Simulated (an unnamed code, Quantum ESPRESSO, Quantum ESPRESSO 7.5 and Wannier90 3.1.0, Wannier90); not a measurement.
**Ballistic channels from Wannier functions: zigzag Be chain, bond 2.15 Å, width 0.8 Å**

Wanted: localised orbitals and the quantum conductance of this wire: zigzag Be chain, bond 2.15 Å, width 0.8 Å.

Method: plane-wave DFT, PBE, GBRV ultrasoft pseudopotentials (cross-check by the unnamed code with PAW datasets), in Quantum ESPRESSO 7.5 and Wannier90 3.1.0.

## (1) The structure

The cell holds 2 atoms: 2 Be. Cell: a = 9.000 Å, b = 8.000 Å, c = 3.991 Å, α = 90.0°, β = 90.0°, γ = 90.0°. Vacuum lies along a and b. The structure's axis is c.

## (2) Self-consistent run

The input, scf.in:

```
&control
  prefix = 'scf'
  outdir = './out'
  pseudo_dir = './pseudo'
  calculation = 'scf'
  tprnfor = .true.
/
&system
  ibrav = 0
  nat = 2
  ntyp = 1
  ecutwfc = 34
  ecutrho = 170
  occupations = 'smearing'
  smearing = 'mv'
  degauss = 0.005
/
&electrons
  conv_thr = 1e-07
  mixing_beta = 0.4
  electron_maxstep = 120
  mixing_mode = 'local-TF'
/
ATOMIC_SPECIES
  Be  9.0122  be_pbe_v1.4.uspp.F.UPF
CELL_PARAMETERS angstrom
  9.00000000000000 0.00000000000000 0.00000000000000
  0.00000000000000 8.00000000000000 0.00000000000000
  0.00000000000000 0.00000000000000 3.99124040869502
ATOMIC_POSITIONS crystal
  Be  -0.044444444400 0.000000000000 0.000000000000
  Be  0.044444444400 0.000000000000 0.500000000000
K_POINTS automatic
  1 1 20 0 0 0
```

Started as:

```
$ OMP_NUM_THREADS=1 mpirun -n 2 pw.x -nk 1 -in scf.in > scf.out
```

What it wrote:

```text
Program PWSCF v.7.5 starts
[citation notice left out]

     Parallel version (MPI & OpenMP), running on       2 processor cores
     Number of MPI processes:                 2
     Threads/MPI process:                     1

     MPI processes distributed on     1 nodes
[...]
Current dimensions of program PWSCF are:
     Max number of different atomic species (ntypx) = 10
     Max number of k-points (npk) =  40000
     Max angular momentum in pseudopotentials (lmaxx) =  4
     Message from routine setup:
     using ibrav=0 with symmetry is DISCOURAGED, use correct ibrav instead

     R & G space division:  proc/nbgrp/npool/nimage =       2
     Subspace diagonalization in iterative solution of the eigenvalue problem:
     a serial algorithm will be used

     Parallelization info
     --------------------
     sticks:   dense  smooth     PW     G-vecs:    dense   smooth      PW
     Min        1744    1393    397                36329    25960    4002
     Max        1745    1394    398                36330    25961    4003
     Sum        3489    2787    795                72659    51921    8005

     Using Slab Decomposition

     bravais-lattice index     =            0
     lattice parameter (alat)  =      17.0075  a.u.
     unit-cell volume          =    1939.2642 (a.u.)^3
     number of atoms/cell      =            2
     number of atomic types    =            1
     number of electrons       =         8.00
     number of Kohn-Sham states=            8
     kinetic-energy cutoff     =      34.0000  Ry
     charge density cutoff     =     170.0000  Ry
     scf convergence threshold =      1.0E-07
     mixing beta               =       0.4000
     number of iterations used =            8  local-TF  mixing
     Exchange-correlation=  SLA  PW   PBX  PBC
                           (   1   4   3   4   0   0   0)

     celldm(1)=  17.007535  celldm(2)=   0.000000  celldm(3)=   0.000000
     celldm(4)=   0.000000  celldm(5)=   0.000000  celldm(6)=   0.000000

     crystal axes: (cart. coord. in units of alat)
               a(1) = (   1.000000   0.000000   0.000000 )
               a(2) = (   0.000000   0.888889   0.000000 )
               a(3) = (   0.000000   0.000000   0.443471 )

     reciprocal axes: (cart. coord. in units 2 pi/alat)
               b(1) = (  1.000000  0.000000  0.000000 )
               b(2) = (  0.000000  1.125000  0.000000 )
               b(3) = (  0.000000  0.000000  2.254938 )

     PseudoPot. # 1 for Be read from file:
     ./pseudo/be_pbe_v1.4.uspp.F.UPF
     Pseudo is Ultrasoft, Zval =  4.0
     Generated by new atomic code, or converted to UPF format
     Using radial grid of  769 points,  6 beta functions with:
                l(1) =   0
                l(2) =   0
                l(3) =   0
                l(4) =   1
                l(5) =   1
                l(6) =   2
     Q(r) pseudized with 10 coefficients,  rinner =    1.000   1.000   1.000
                                                       1.000   1.000

     atomic species   valence    mass     pseudopotential
     Be                4.00     9.01220     Be( 1.00)

      8 Sym. Ops., with inversion, found ( 4 have fractional translation)

   Cartesian axes

     site n.     atom                  positions (alat units)
         1        Be     tau(   1) = (  -0.0444444   0.0000000   0.0000000  )
         2        Be     tau(   2) = (   0.0444444   0.0000000   0.2217356  )

     number of k points=    11  Marzari-Vanderbilt smearing, width (Ry)=  0.0050
                       cart. coord. in units 2pi/alat
        k(    1) = (   0.0000000   0.0000000   0.0000000), wk =   0.1000000
        k(    2) = (   0.0000000   0.0000000   0.1127469), wk =   0.2000000
        k(    3) = (   0.0000000   0.0000000   0.2254938), wk =   0.2000000
        k(    4) = (   0.0000000   0.0000000   0.3382407), wk =   0.2000000
        k(    5) = (   0.0000000   0.0000000   0.4509876), wk =   0.2000000
        k(    6) = (   0.0000000   0.0000000   0.5637345), wk =   0.2000000
        k(    7) = (   0.0000000   0.0000000   0.6764814), wk =   0.2000000
        k(    8) = (   0.0000000   0.0000000   0.7892283), wk =   0.2000000
        k(    9) = (   0.0000000   0.0000000   0.9019752), wk =   0.2000000
        k(   10) = (   0.0000000   0.0000000   1.0147221), wk =   0.2000000
        k(   11) = (   0.0000000   0.0000000  -1.1274690), wk =   0.1000000

     Dense  grid:    72659 G-vectors     FFT dimensions: (  72,  64,  32)

     Smooth grid:    51921 G-vectors     FFT dimensions: (  64,  60,  30)

     Estimated max dynamical RAM per process >      96.30 MB

     Estimated total dynamical RAM >     192.60 MB

     Initial potential from superposition of free atoms

     starting charge       7.9997, renormalised to       8.0000

     negative rho (up, down):  3.374E-03 0.000E+00
     Starting wfcs are   10 randomized atomic wfcs

     total cpu time spent up to now is        0.4 secs

     per-process dynamical memory:    27.1 Mb

     Self-consistent Calculation

     iteration #  1     ecut=    34.00 Ry     beta= 0.40
     Davidson diagonalization with overlap
     ethr =  1.00E-02,  avg # of iterations =  2.7

     negative rho (up, down):  4.851E-04 0.000E+00

     total cpu time spent up to now is        1.2 secs

     total energy              =     -56.11091818 Ry
     estimated scf accuracy    <       0.21771983 Ry

     iteration #  2     ecut=    34.00 Ry     beta= 0.40
[...]
negative rho (up, down):  1.027E-05 0.000E+00

[...]
total energy              =     -56.07679508 Ry
     estimated scf accuracy    <       0.09727909 Ry

     iteration #  3     ecut=    34.00 Ry     beta= 0.40
[...]
negative rho (up, down):  7.533E-05 0.000E+00

[...]
total energy              =     -56.09223951 Ry
     estimated scf accuracy    <       0.00596781 Ry

     iteration #  4     ecut=    34.00 Ry     beta= 0.40
[...]
negative rho (up, down):  7.321E-04 0.000E+00

[...]
total energy              =     -56.09193573 Ry
     estimated scf accuracy    <       0.00394480 Ry

     iteration #  5     ecut=    34.00 Ry     beta= 0.40
[...]
negative rho (up, down):  6.034E-04 0.000E+00

[...]
total energy              =     -56.09180655 Ry
     estimated scf accuracy    <       0.00140229 Ry

     iteration #  6     ecut=    34.00 Ry     beta= 0.40
[...]
negative rho (up, down):  1.904E-03 0.000E+00

[...]
total energy              =     -56.09224146 Ry
     estimated scf accuracy    <       0.00022018 Ry

     iteration #  7     ecut=    34.00 Ry     beta= 0.40
[...]
negative rho (up, down):  2.845E-03 0.000E+00

[...]
total energy              =     -56.09231703 Ry
     estimated scf accuracy    <       0.00009871 Ry

     iteration #  8     ecut=    34.00 Ry     beta= 0.40
[...]
negative rho (up, down):  3.373E-03 0.000E+00

[...]
total energy              =     -56.09233202 Ry
     estimated scf accuracy    <       0.00000464 Ry

     iteration #  9     ecut=    34.00 Ry     beta= 0.40
[...]
Minimization algorithm failed to find Fermi energy: reverting to bisection
     Possible cause: smearing is larger than the electronic band-gap.

     negative rho (up, down):  3.340E-03 0.000E+00

[...]
total energy              =     -56.09233330 Ry
     estimated scf accuracy    <       0.00000426 Ry

     iteration # 10     ecut=    34.00 Ry     beta= 0.40
[...]
Minimization algorithm failed to find Fermi energy: reverting to bisection
     Possible cause: smearing is larger than the electronic band-gap.

     negative rho (up, down):  3.374E-03 0.000E+00

[...]
End of self-consistent calculation

          k = 0.0000 0.0000 0.0000 (  6459 PWs)   bands (ev):

  -103.8691-103.8540  -7.0436  -2.9671  -2.6953  -2.3232  -0.4239   0.8659

          k = 0.0000 0.0000 0.1127 (  6446 PWs)   bands (ev):

  -103.8685-103.8541  -7.0268  -2.9481  -2.6731  -2.3922  -0.4048   0.8856

          k = 0.0000 0.0000 0.2255 (  6466 PWs)   bands (ev):

  -103.8681-103.8552  -6.9762  -2.8927  -2.6065  -2.5837  -0.3485   0.9426

          k = 0.0000 0.0000 0.3382 (  6480 PWs)   bands (ev):

  -103.8679-103.8558  -6.8922  -2.8979  -2.7681  -2.4956  -0.2588   1.0279

          k = 0.0000 0.0000 0.4510 (  6484 PWs)   bands (ev):

  -103.8673-103.8565  -6.7750  -3.2263  -2.6482  -2.3407  -0.1459   1.1107

          k = 0.0000 0.0000 0.5637 (  6488 PWs)   bands (ev):

  -103.8666-103.8573  -6.6249  -3.5986  -2.4764  -2.1421  -0.0371   1.1125

[...]
the Fermi energy is    -2.8424 ev

!    total energy              =     -56.09233397 Ry
     estimated scf accuracy    <       0.00000005 Ry
     smearing contrib. (-TS)   =       0.00025508 Ry
     internal energy E=F+TS    =     -56.09258905 Ry

     The total energy is F=E-TS. E is the sum of the following terms:
     one-electron contribution =     -71.74199513 Ry
     hartree contribution      =      26.06423741 Ry
     xc contribution           =      -9.65872804 Ry
     ewald contribution        =      -0.75610329 Ry

     convergence has been achieved in  10 iterations

     Forces acting on atoms (cartesian axes, Ry/au):

     atom    1 type  1   force =     0.03650728    0.00000000    0.00000000
     atom    2 type  1   force =    -0.03650728    0.00000000    0.00000000

     Total force =     0.051629     Total SCF correction =     0.000121

[...]
=------------------------------------------------------------------------------=
   JOB DONE.
=------------------------------------------------------------------------------=
```

It took 7.7 s on 2 MPI ranks of Arm Neoverse V1, shared host; peak memory 0.27 GiB.

Numbers from this step:

- free energy: -763.1751 eV
- Fermi energy: -2.842 eV

The program's own clock; routines nest. Time by routine:

| routine | wall time (s) | calls |
| --- | --- | --- |
| PWSCF | 7.16 | 1 |
| electrons | 6.59 | 1 |
| c_bands | 2.92 | 10 |
| cegterg | 2.72 | 110 |
| h_psi | 2.44 | 380 |
| fftw | 2.4 | 5258 |
| vloc_psi | 2.21 | 380 |
| mix_rho | 1.37 | 10 |
| sum_band | 1.34 | 10 |
| newd | 0.76 | 11 |
| ffts | 0.75 | 1128 |
| init_run | 0.36 | 1 |
| v_of_rho | 0.28 | 11 |
| calbec | 0.17 | 534 |

The run needed 10 iterations to bring the estimated error under 1e-07 Ry; the largest force on any atom, held or free, is 0.94 eV/Å.

## (3) Full uniform mesh without symmetry

Wannier90 needs the states on a whole uniform mesh, listed point by point, without symmetry.

The input, nscf.in:

```
&control
  prefix = 'nscf'
  outdir = './out'
  pseudo_dir = './pseudo'
  calculation = 'nscf'
/
&system
  ibrav = 0
  nat = 2
  ntyp = 1
  ecutwfc = 34
  ecutrho = 170
  occupations = 'smearing'
  smearing = 'mv'
  degauss = 0.005
  nosym = .true.
  noinv = .true.
  nbnd = 18
/
&electrons
  conv_thr = 1e-09
  mixing_beta = 0.4
  electron_maxstep = 120
  mixing_mode = 'local-TF'
  diago_full_acc = .true.
/
ATOMIC_SPECIES
  Be  9.0122  be_pbe_v1.4.uspp.F.UPF
CELL_PARAMETERS angstrom
  9.00000000000000 0.00000000000000 0.00000000000000
  0.00000000000000 8.00000000000000 0.00000000000000
  0.00000000000000 0.00000000000000 3.99124040869502
ATOMIC_POSITIONS crystal
  Be  -0.044444444400 0.000000000000 0.000000000000
  Be  0.044444444400 0.000000000000 0.500000000000
K_POINTS crystal
10
  0.0000000000 0.0000000000 0.0000000000 0.1
  0.0000000000 0.0000000000 0.1000000000 0.1
  0.0000000000 0.0000000000 0.2000000000 0.1
  0.0000000000 0.0000000000 0.3000000000 0.1
  0.0000000000 0.0000000000 0.4000000000 0.1
  0.0000000000 0.0000000000 0.5000000000 0.1
  0.0000000000 0.0000000000 0.6000000000 0.1
  0.0000000000 0.0000000000 0.7000000000 0.1
  0.0000000000 0.0000000000 0.8000000000 0.1
  0.0000000000 0.0000000000 0.9000000000 0.1
```

Started as:

```
$ cp -r out/scf.save out/nscf.save
$ cp out/scf.xml out/nscf.xml
$ OMP_NUM_THREADS=1 mpirun -n 2 pw.x -nk 1 -in nscf.in > nscf.out
```

What it wrote:

```text
[banner, memory and clock lines left out]
Program PWSCF v.7.5 starts
[citation notice left out]

[...]
bravais-lattice index     =            0
     lattice parameter (alat)  =      17.0075  a.u.
     unit-cell volume          =    1939.2642 (a.u.)^3
     number of atoms/cell      =            2
     number of atomic types    =            1
     number of electrons       =         8.00
     number of Kohn-Sham states=           18
     kinetic-energy cutoff     =      34.0000  Ry
     charge density cutoff     =     170.0000  Ry
     Exchange-correlation=  SLA  PW   PBX  PBC
                           (   1   4   3   4   0   0   0)

[...]
PseudoPot. # 1 for Be read from file:
     ./pseudo/be_pbe_v1.4.uspp.F.UPF
     Pseudo is Ultrasoft, Zval =  4.0
     Generated by new atomic code, or converted to UPF format
     Using radial grid of  769 points,  6 beta functions with:
                l(1) =   0
                l(2) =   0
                l(3) =   0
                l(4) =   1
                l(5) =   1
                l(6) =   2
     Q(r) pseudized with 10 coefficients,  rinner =    1.000   1.000   1.000
                                                       1.000   1.000

     atomic species   valence    mass     pseudopotential
     Be                4.00     9.01220     Be( 1.00)

     No symmetry found

[...]
number of k points=    10  Marzari-Vanderbilt smearing, width (Ry)=  0.0050
[...]
Dense  grid:    72659 G-vectors     FFT dimensions: (  72,  64,  32)

     Smooth grid:    51921 G-vectors     FFT dimensions: (  64,  60,  27)

     The potential is recalculated from file :
     ./out/nscf.save/charge-density

     negative rho (up, down):  3.374E-03 0.000E+00
     Starting wfcs are   10 randomized atomic wfcs +    8 random wfcs

     Band Structure Calculation
     Davidson diagonalization with overlap

     ethr =  1.25E-11,  avg # of iterations = 62.1
     Minimization algorithm failed to find Fermi energy: reverting to bisection
     Possible cause: smearing is larger than the electronic band-gap.

     End of band structure calculation

          k = 0.0000 0.0000 0.0000 (  6459 PWs)   bands (ev):

  -103.8672-103.8521  -7.0424  -2.9663  -2.6943  -2.3216  -0.4241   0.8641
     1.8492   1.9812   1.9992   2.3735   3.1776   3.4505   4.3711   4.6736
     4.9382   6.1381

          k = 0.0000 0.0000 0.2255 (  6466 PWs)   bands (ev):

  -103.8662-103.8533  -6.9749  -2.8919  -2.6054  -2.5823  -0.3486   0.9408
     1.8807   1.9626   2.0738   2.4667   3.3735   3.5144   4.2444   4.4524
     5.0254   5.4654

[...]
the Fermi energy is    -2.8331 ev
     (compare with:    -2.8424 eV, computed in scf)

[...]
```

It took 9.4 s on 2 MPI ranks; peak memory 0.12 GiB.

Read from the output:

| Property | Result |
| --- | --- |
| Fermi energy | -2.833 eV |

The program's own clock; routines nest. Time by routine:

| routine | wall time (s) | calls |
| --- | --- | --- |
| PWSCF | 8.84 | 1 |
| electrons | 8.55 | 1 |
| c_bands | 8.55 | 1 |
| cegterg | 8.3 | 35 |
| h_psi | 6.1 | 666 |
| vloc_psi | 5.54 | 666 |
| fftw | 5.06 | 11580 |
| h_psi:calbec | 0.28 | 666 |
| calbec | 0.27 | 666 |
| add_vuspsi | 0.26 | 666 |
| s_psi | 0.25 | 666 |
| cdiaghg | 0.23 | 631 |
| init_run | 0.2 | 1 |
| newd | 0.07 | 1 |

[end of part 1 of 5]

[Logs are printed without paths, hosts, clocks, repeated set-up lines and the standing remarks that a program may print on its own settings, such as how far it seeks lower states.]

[Hosts, paths, dates, database ids (printed as entryN), source tags and the programs' standing remarks are cut or masked in the printed files.]

[Maps of the electrostatic potential energy from the unnamed code leave out the sawtooth potential of an applied field or a dipole correction, so their vacuum need not be flat; planar profiles and work functions include it.]
